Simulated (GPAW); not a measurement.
An input for GPAW 26.7.0 (PbO (honeycomb monolayer)):

```python
import json
import numpy as np
from gpaw.mpi import world
from gpaw.response.g0w0 import G0W0

gw = G0W0('full.gpw',
    filename='gw',
    kpts=[0, 6],
    bands=(8, 12),
    ecut=40,
    nbands=67,
    truncation='2D',
    integrate_gamma='sphere',
    q0_correction=True,
    frequencies={'type': 'nonlinear', 'domega0': 0.025, 'omega2': 30.0},
    eta=0.3,
    nblocksmax=True)
gw.calculate()
res = {mode: {k: v for k, v in r.items() if k != 'sigma_eskwn'}
       for mode, r in gw.all_results.items()}

if world.rank == 0:
    with open('result.json', 'w') as f:
        json.dump(res, f, default=lambda x: x.tolist())
```

```sh
mpirun -n 4 gpaw python run.py
```

The stored states that it reads are on a 9×9×1 mesh. The cell holds 2 atoms: 1 Pb and 1 O. Its edges and angles: a = 3.440 Å, b = 3.440 Å, c = 11.400 Å, α = 90.0°, β = 90.0°, γ = 120.0°. Vacuum lies along c.

Question: Estimate wall time and host memory on 4 MPI ranks of Arm Neoverse V2, shared host.

It took 1.7 min; on shared hardware allow 52 s to 3.5 min. Peak host memory was 2.0 GiB.

The screening grows as filled bands × empty bands × pairs of k points, times the square of the screening basis for the matrix.

[Paths, hosts, dates, memory and timing lines, banners, echoed tables and standing remarks are left out of the program output.]

[Logs are printed without paths, hosts, clocks, repeated set-up lines and the standing remarks that a program may print on its own settings, such as how far it seeks lower states.]

[Runs of the session that timed out or met a known fault of the program may be left out.]

[Hosts, paths, dates, database ids (printed as entryN), source tags and the programs' standing remarks are cut or masked in the printed files.]
